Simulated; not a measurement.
**LiH/LiF: band offsets and transmission through a thin layer**

Aim: the band alignment of LiH/LiF and what a thin layer of the second crystal passes. The lead is LiH rock salt(111) and the layer set into it LiF rock salt(111), on a common net of side 2.857 Å (+0.8 % and -0.7 % against typed lattice constants near PBE's). Layer spacings come from each crystal relaxed along the normal on that net, and the joins take the mean spacing. The first steps treat the bulk crystals alone. LDA has lattice constants of its own, so the true strain differs.

Program: an electronic-structure code. Level of theory: LDA DFT, plane waves, PAW files, in the first sound run; inputs show where later runs differ. Results are calculated unless marked as measured.

Report form: the programs' logs are mostly left out.

### 1. The starting structure

It takes space group R-3m (No. 166, trigonal). Conventional cell: a = 2.857 Å, b = 2.857 Å, c = 7.085 Å, α = 90.00°, β = 90.00°, γ = 120.00°. Nearest to Li lie 6 F at 2.03 Å. F has 6 Li at 2.03 Å nearest. Farther neighbours and most contacts between anions are not listed.

As a file:

```cif
data_structure
_symmetry_space_group_name_H-M 'P 1'
_symmetry_Int_Tables_number 1
_cell_length_a 2.8570
_cell_length_b 2.8570
_cell_length_c 7.0853
_cell_angle_alpha 90.000
_cell_angle_beta 90.000
_cell_angle_gamma 120.000
_cell_volume 50.09
loop_
_atom_site_label
_atom_site_type_symbol
_atom_site_fract_x
_atom_site_fract_y
_atom_site_fract_z
_atom_site_occupancy
Li1 Li 0.00000 0.00000 0.00000 1
F2 F 0.33333 0.66667 0.16667 1
Li3 Li 0.66667 0.33333 0.33333 1
F4 F 0.00000 0.00000 0.50000 1
Li5 Li 0.33333 0.66667 0.66667 1
F6 F 0.66667 0.33333 0.83333 1
```

### 2. Relaxing along the normal, strain -0.0073, crystal LiF rock salt(111)

The crystal is held to the common net and relaxed along the normal.

Input file input.yaml:

```yaml
crystal:
  lattice:
    - [2.857, 0.0, 0.0]
    - [-1.4285, 2.4742345786, 0.0]
    - [0.0, 0.0, 7.085325001]
  atoms:
    - { symbol: Li, position: [0.0, 0.0, 0.0] }
    - { symbol: F, position: [0.3333333333, 0.6666666667, 0.1666666667] }
    - { symbol: Li, position: [0.6666666667, 0.3333333333, 0.3333333333] }
    - { symbol: F, position: [0.0, 0.0, 0.5] }
    - { symbol: Li, position: [0.3333333333, 0.6666666667, 0.6666666667] }
    - { symbol: F, position: [0.6666666667, 0.3333333333, 0.8333333333] }
kpoints:
  mp_grid: { grid: [12, 12, 4] }
scf:
  occupations: { method: fixed }
  max_iter: 120
hamiltonian:
  xc: lda
output: {}
relax:
  f_tol: 0.01
  max_steps: 40
  cell: { fix: [a, b, angles] }
```

Started as:

```bash
> dft run input.yaml --threads 4 --pin off --max-ram 8192MiB --backend cpu --events-out ev --progress --plain --runs-dir out
```

It took 5.2 s on 4 threads of Arm Neoverse V2, shared host; peak memory 0.34 GiB; 18 s of CPU time.

Relaxation path:

| step | energy less that of the first step (eV) | largest force component (eV/Å) | pressure (GPa) | volume (Å³) |
| --- | --- | --- | --- | --- |
| 1 | 0.0000 | 0.0000 | -7.65 | 50.09 |
| 2 | -0.0663 | 0.0000 | -5.76 | 48.66 |
| 3 | -0.0930 | 0.0000 | -3.71 | 47.28 |
| 4 | -0.0927 | 0.0000 | -3.79 | 47.33 |
| 5* | -0.0823 | 0.0000 | -4.23 | 47.33 |
| 6 | -0.0841 | 0.0000 | -3.88 | 47.12 |
| 7* | -0.0828 | 0.0000 | -3.92 | 47.12 |
| 8 | -0.0829 | 0.0000 | -3.90 | 47.11 |
| 9* | -0.0829 | 0.0000 | -3.90 | 47.11 |

Relaxation steps marked * repeat the geometry before them on a plane-wave basis chosen anew for their cell, so energy and pressure can jump there.

The run keeps the 36 symmetry operations that it works with, so distortions that break them were not tested.

| conventional cell, symmetrised | before | after | change |
| --- | --- | --- | --- |
| a (Å) | 2.857 | 2.857 | -0.0 % |
| b (Å) | 2.857 | 2.857 | -0.0 % |
| c (Å) | 7.085 | 6.664 | -5.9 % |
| volume (Å³/atom) | 8.35 | 7.85 | -5.9 % |

Final coordinates:

```xyz
6
Lattice="2.8570 0.0000 0.0000 -1.4285 2.4742 0.0000 0.0000 0.0000 6.6641" Properties=species:S:1:pos:R:3 pbc="T T T"
Li    0.0000    0.0000    0.0000
F     0.0000    1.6495    1.1107
Li    1.4285    0.8247    2.2214
F     0.0000    0.0000    3.3320
Li    0.0000    1.6495    4.4427
F     1.4285    0.8247    5.5534
```

This step gave:

```
free energy  : -2996.0327 eV
Fermi energy : 1.091 eV
pressure     : -3.898 GPa
```

The cell shrank by 5.9 % in volume.

### 3. The bulk crystal and its band edges, strain -0.0073, crystal LiF rock salt(111)

The band edges of this cell are searched, off the mesh as well.

Changes to input.yaml since step 2:

```diff
@@ -4,3 +4,3 @@
     - [-1.4285, 2.4742345786, 0.0]
-    - [0.0, 0.0, 7.085325001]
+    - [0.0, 0.0, 6.6640994767]
   atoms:
@@ -14,2 +14,3 @@
   mp_grid: { grid: [12, 12, 4] }
+  band_path: { path: [VBM, CBM], npoints: 24 }
 scf:
@@ -19,6 +20,7 @@
   xc: lda
-output: {}
-relax:
-  f_tol: 0.01
-  max_steps: 40
-  cell: { fix: [a, b, angles] }
+output:
+  eigenvalues: true
+checkpoint:
+  write: LiF.run
+  compress: false
+  write_wavefunctions: false
```

It took 1.6 s on 4 threads; peak memory 0.33 GiB.

Numbers from this step:

| Quantity | Value |
| --- | --- |
| gap on the k-mesh | 9.021 eV |
| gap on path | 9.021 eV, by band count; negative where bands overlap |
| edge places on path | 0, 0 1/A along the path |

Levels at VBM (eV): -2.20, -2.20, -0.49, -0.49, -0.49, -0.49, -0.26, -0.26, 0.00.

The searched edges give 9.02 eV, as on the mesh.

### 4. Relaxing along the normal, strain 0.0076, crystal LiH rock salt(111)

System of this step: LiH. The structure is trigonal, space group R-3m (No. 166). The conventional cell has a = 2.857 Å, b = 2.857 Å, c = 6.909 Å, α = 90.00°, β = 90.00°, γ = 120.00°. Nearest to Li lie 6 H at 2.01 Å. Nearest to H lie 6 Li at 2.01 Å. Farther neighbours are not listed.

Input file input.yaml:

```yaml
crystal:
  lattice:
    - [2.857, 0.0, 0.0]
    - [-1.4285, 2.4742345786, 0.0]
    - [0.0, 0.0, 6.9086558186]
  atoms:
    - { symbol: Li, position: [0.0, 0.0, 0.0] }
    - { symbol: H, position: [0.3333333333, 0.6666666667, 0.1666666667] }
    - { symbol: Li, position: [0.6666666667, 0.3333333333, 0.3333333333] }
    - { symbol: H, position: [0.0, 0.0, 0.5] }
    - { symbol: Li, position: [0.3333333333, 0.6666666667, 0.6666666667] }
    - { symbol: H, position: [0.6666666667, 0.3333333333, 0.8333333333] }
kpoints:
  mp_grid: { grid: [12, 12, 4] }
scf:
  occupations: { method: fixed }
  max_iter: 120
hamiltonian:
  xc: lda
output: {}
relax:
  f_tol: 0.01
  max_steps: 40
  cell: { fix: [a, b, angles] }
```

Elapsed: 1.4 s, on 4 threads; peak memory 0.33 GiB.

Step by step:

| step | energy less that of the first step (eV) | largest force component (eV/Å) | pressure (GPa) | volume (Å³) |
| --- | --- | --- | --- | --- |
| 1 | 0.0000 | 0.0000 | -3.04 | 48.84 |
| 2 | -0.0089 | 0.0000 | -2.16 | 47.53 |
| 3 | -0.0089 | 0.0000 | -2.27 | 47.68 |
| 4* | -0.0082 | 0.0000 | -2.28 | 47.68 |

Relaxation steps marked * repeat the geometry before them on a plane-wave basis chosen anew for their cell, so energy and pressure can jump there.

Forces are held to the 36 operations that the run works with; a distortion that breaks them can't arise in this run.

| conventional cell, symmetrised | before | after | change |
| --- | --- | --- | --- |
| a (Å) | 2.857 | 2.857 | -0.0 % |
| b (Å) | 2.857 | 2.857 | -0.0 % |
| c (Å) | 6.909 | 6.745 | -2.4 % |
| volume (Å³/atom) | 8.14 | 7.95 | -2.4 % |

The relaxed structure:

```cif
data_structure
_symmetry_space_group_name_H-M 'P 1'
_symmetry_Int_Tables_number 1
_cell_length_a 2.8570
_cell_length_b 2.8570
_cell_length_c 6.7448
_cell_angle_alpha 90.000
_cell_angle_beta 90.000
_cell_angle_gamma 120.000
_cell_volume 47.68
loop_
_atom_site_label
_atom_site_type_symbol
_atom_site_fract_x
_atom_site_fract_y
_atom_site_fract_z
_atom_site_occupancy
Li1 Li 0.00000 0.00000 0.00000 1
H2 H 0.33333 0.66667 0.16667 1
Li3 Li 0.66667 0.33333 0.33333 1
H4 H 0.00000 0.00000 0.50000 1
Li5 Li 0.33333 0.66667 0.66667 1
H6 H 0.66667 0.33333 0.83333 1
```

This step gave:

```yaml
free_energy: -654.6094 eV
fermi_energy: 0.7972 eV
pressure: -2.279 GPa
```

### 5. Band edges, strain 0.0076, crystal LiH rock salt(111)

The band edges of the next crystal.

Changes to input.yaml since step 4:

```diff
@@ -4,3 +4,3 @@
     - [-1.4285, 2.4742345786, 0.0]
-    - [0.0, 0.0, 6.9086558186]
+    - [0.0, 0.0, 6.744805743]
   atoms:
@@ -14,2 +14,3 @@
   mp_grid: { grid: [12, 12, 4] }
+  band_path: { path: [VBM, CBM], npoints: 24 }
 scf:
@@ -19,6 +20,7 @@
   xc: lda
-output: {}
-relax:
-  f_tol: 0.01
-  max_steps: 40
-  cell: { fix: [a, b, angles] }
+output:
+  eigenvalues: true
+checkpoint:
+  write: LiH.run
+  compress: false
+  write_wavefunctions: false
```

It took 1.4 s on 4 threads; peak memory 0.3 GiB.

This step gave:

```
gap on the k-mesh : 2.600 eV
gap on path       : 2.600 eV, by band count; negative where bands overlap
```

Levels at VBM (eV): -2.46, -2.46, 0.00, 2.60, 4.99, 4.99.

The searched edges give 2.60 eV, as on the mesh.

### 6. T(E) of the stack, stack LiH 16 / LiF 2, barrier thickness 2.23 Å

This step: LDA DFT, plane waves, PAW files; ballistic transmission by layer matching, the first crystal as both leads.

System of this step: LiH (16) / LiF (2). The cell holds 18 atoms: 8 H, 9 Li and 1 F. Its edges and angles: a = 2.857 Å, b = 2.857 Å, c = 20.208 Å, α = 90.0°, β = 90.0°, γ = 120.0°. Regions: 0: LiH, 16 atoms (8 H and 8 Li); 1: LiF, 2 atoms (1 F and 1 Li). The structure's axis is c.

The layer is set into the first crystal, whose middle serves as both leads. T(E) is solved over a window about the lead's gap, at the wavevectors (0, 0) and (0, 0.5).

Input file input.yaml:

```yaml
crystal:
  lattice:
    - [2.857, 0.0, 0.0]
    - [-1.4285, 2.4742345786, 0.0]
    - [0.0, 0.0, 20.2075151402]
  atoms:
    - { symbol: H, position: [0.3333333333, 0.6666666667, 0.0] }
    - { symbol: Li, position: [0.6666666667, 0.3333333333, 0.0556295162] }
    - { symbol: H, position: [0.0, 0.0, 0.1112590324] }
    - { symbol: Li, position: [0.3333333333, 0.6666666667, 0.1668885485] }
    - { symbol: H, position: [0.6666666667, 0.3333333333, 0.2225180647] }
    - { symbol: Li, position: [0.0, 0.0, 0.2781475809] }
    - { symbol: H, position: [0.3333333333, 0.6666666667, 0.3337770971] }
    - { symbol: Li, position: [0.6666666667, 0.3333333333, 0.3894066133] }
    - { symbol: H, position: [0.0, 0.0, 0.4450361295] }
    - { symbol: Li, position: [0.3333333333, 0.6666666667, 0.5006656456] }
    - { symbol: H, position: [0.6666666667, 0.3333333333, 0.5562951618] }
    - { symbol: Li, position: [0.0, 0.0, 0.611924678] }
    - { symbol: H, position: [0.3333333333, 0.6666666667, 0.6675541942] }
    - { symbol: Li, position: [0.6666666667, 0.3333333333, 0.7231837104] }
    - { symbol: H, position: [0.0, 0.0, 0.7788132266] }
    - { symbol: Li, position: [0.3333333333, 0.6666666667, 0.8344427427] }
    - { symbol: F, position: [0.6666666667, 0.3333333333, 0.8897394361] }
    - { symbol: Li, position: [0.0, 0.0, 0.9447033066] }
kpoints:
  mp_grid: { grid: [12, 12, 1] }
scf:
  occupations: { method: fixed }
  max_iter: 120
hamiltonian:
  xc: lda
output:
  eigenvalues: true
  transmission:
    leads: [[7, 9]]
    kpoints: [[0.0, 0.0], [0.0, 0.5]]
    e_range: [-1.5, 4.6]
    de: 0.08
  write_potential: true
  write_density: true
  volumetric_format: npy
```

It took 3.5 s on 4 threads; peak memory 0.42 GiB.

A gap read on the k-mesh alone can miss the band edges.

Numbers from this step:

* free energy: -2744.2186 eV
* Fermi energy: 1.079 eV
* gap on the k-mesh: 3.079 eV
* potential step in the lower lead: 2.4 meV
* slowest decay in the lead, at its filling level: 0.2212 Å⁻¹

One spin. Transmission, mean over the listed wavevectors against energy, zero at the highest filled level on the SCF mesh:

| energy (eV) | transmission, mean over the listed wavevectors |
| --- | --- |
| -1.5000 | 0.103 |
| -1.2600 | 0.110 |
| -1.0200 | 0.113 |
| -0.9400 | 0.114 |
| -0.7800 | 0.113 |
| -0.4600 | 0.105 |
| -0.2200 | 0.0889 |
| 0.0200 | 0.0537 |
| 0.2600 | 0 |
| 0.5000 | 0 |
| 0.7400 | 0 |
| 0.9800 | 0 |
| 1.2200 | 0 |
| 1.4600 | 0 |
| 1.7800 | 0 |
| 2.0200 | 0 |
| 2.2600 | 0 |
| 2.5000 | 0 |
| 2.7400 | 0 |
| 2.9800 | 0.0483 |
| 3.2200 | 0.0836 |
| 3.4600 | 0.104 |
| 3.7800 | 0.121 |
| 4.0200 | 0.131 |
| 4.2600 | 0.141 |
| 4.5000 | 0.156 |

Lower lead, k parallel (0, 0); values up to 1.5 1/Å, a degenerate pair printed once or twice; energies at which all values exceed this have no row. The Im kz of the slowest decaying states by energy, zero at the highest filled level on the SCF mesh:

| energy (eV) | Im kz of the slowest decaying states (Å⁻¹) |
| --- | --- |
| -1.5000 | 0.299 |
| -1.2600 | 0.328 |
| -1.0200 | 0.351 |
| -0.7800 | 0.369 |
| -0.4600 | 0.387 |
| -0.2200 | 0.398 |
| 0.0200 | 0.405 |
| 0.2600 | 0.410 |
| 0.5000 | 0.413 |
| 0.7400 | 0.415 |
| 0.9800 | 0.414 |
| 1.2200 | 0.412 |
| 1.4600 | 0.409 |
| 1.7800 | 0.401 |
| 2.0200 | 0.394 |
| 2.2600 | 0.385 |
| 2.5000 | 0.375 |
| 2.7400 | 0.363 |
| 2.9800 | 0.350 |
| 3.2200 | 0.334 |
| 3.4600 | 0.317 |
| 3.7800 | 0.289 |
| 4.0200 | 0.266 |
| 4.2600 | 0.238 |
| 4.5000 | 0.205 |

Lower lead, k parallel (0, 0.5); values up to 1.5 1/Å, a degenerate pair printed once or twice; energies at which all values exceed this have no row. Table of Im kz of the slowest decaying states by energy, zero at the highest filled level on the SCF mesh:

| energy (eV) | decay 1 (Å⁻¹) | decay 2 (Å⁻¹) | decay 3 (Å⁻¹) |
| --- | --- | --- | --- |
| -1.5000 | 1.35 | - | - |
| -1.2600 | 1.34 | - | - |
| -1.0200 | 1.33 | - | - |
| -0.7800 | 1.31 | - | - |
| -0.4600 | 1.29 | - | - |
| -0.2200 | 1.28 | - | - |
| 0.0200 | 1.26 | - | - |
| 0.2600 | 0.0728 | 1.25 | - |
| 0.5000 | 0.152 | 1.23 | - |
| 0.7400 | 0.189 | 1.22 | - |
| 0.9800 | 0.210 | 1.20 | - |
| 1.2200 | 0.220 | 1.18 | - |
| 1.4600 | 0.222 | 1.17 | - |
| 1.7800 | 0.213 | 1.14 | - |
| 2.0200 | 0.198 | 1.12 | 1.49 |
| 2.2600 | 0.173 | 1.10 | 1.46 |
| 2.5000 | 0.135 | 1.08 | 1.44 |
| 2.7400 | 0.0630 | 1.05 | 1.42 |
| 2.9800 | 1.03 | 1.40 | - |
| 3.2200 | 0.960 | 1.04 | 1.37 |
| 3.4600 | 0.818 | 1.13 | 1.35 |
| 3.7800 | 0.687 | 1.17 | 1.32 |
| 4.0200 | 0.590 | 1.19 | 1.29 |
| 4.2600 | 0.483 | 1.20 | 1.27 |
| 4.5000 | 0.350 | 1.21 | 1.24 |

Lower lead, k parallel (0, 0.5). Re kz of states that move upwards, channel 1 against energy, zero at the highest filled level on the SCF mesh:

| energy (eV) | Re kz of states that move upwards, channel 1 (Å⁻¹) |
| --- | --- |
| -1.50 | 0.319 |
| -1.34 | 0.373 |
| -1.18 | 0.424 |
| -1.02 | 0.473 |
| -0.86 | 0.522 |
| -0.70 | 0.569 |
| -0.54 | 0.616 |
| -0.38 | 0.663 |
| -0.22 | 0.712 |
| -0.06 | 0.766 |
| 0.02 | 0.797 |
| 0.18 | 0.889 |
| 0.34 | - |
| 0.50 | - |
| 0.66 | - |
| 0.82 | - |
| 0.98 | - |
| 1.14 | - |
| 1.30 | - |
| 1.46 | - |
| 1.62 | - |
| 1.78 | - |
| 1.94 | - |
| 2.10 | - |
| 2.26 | - |
| 2.42 | - |
| 2.58 | - |
| 2.74 | - |
| 2.90 | 1.01 |
| 3.14 | 1.09 |
| 3.30 | 1.13 |
| 3.46 | 1.16 |
| 3.62 | 1.19 |
| 3.78 | 1.22 |
| 3.94 | 1.25 |
| 4.10 | 1.28 |
| 4.26 | 1.31 |
| 4.42 | 1.34 |
| 4.58 | 1.37 |

At the listed wavevectors the lead's channels close after +0.18 eV and open again at +2.82 eV (grid energies). Its valence band reaches above the zero since the cell's top filled level lies under the lead's edge, as confinement in a finite cell can make it. At +3.02 eV, 0.2 eV over the upper of these grid energies, the mean transmission is 0.055, and at -0.02 eV it is 0.061. In the worse lead the potential repeats within 2.4 meV, which the program lets pass.

(Part 1 of 3 ends here.)

[Logs are printed without paths, hosts, clocks, repeated set-up lines and the standing remarks that a program may print on its own settings, such as how far it seeks lower states.]

[Hosts, paths, dates, database ids (printed as entryN), source tags and the programs' standing remarks are cut or masked in the printed files.]
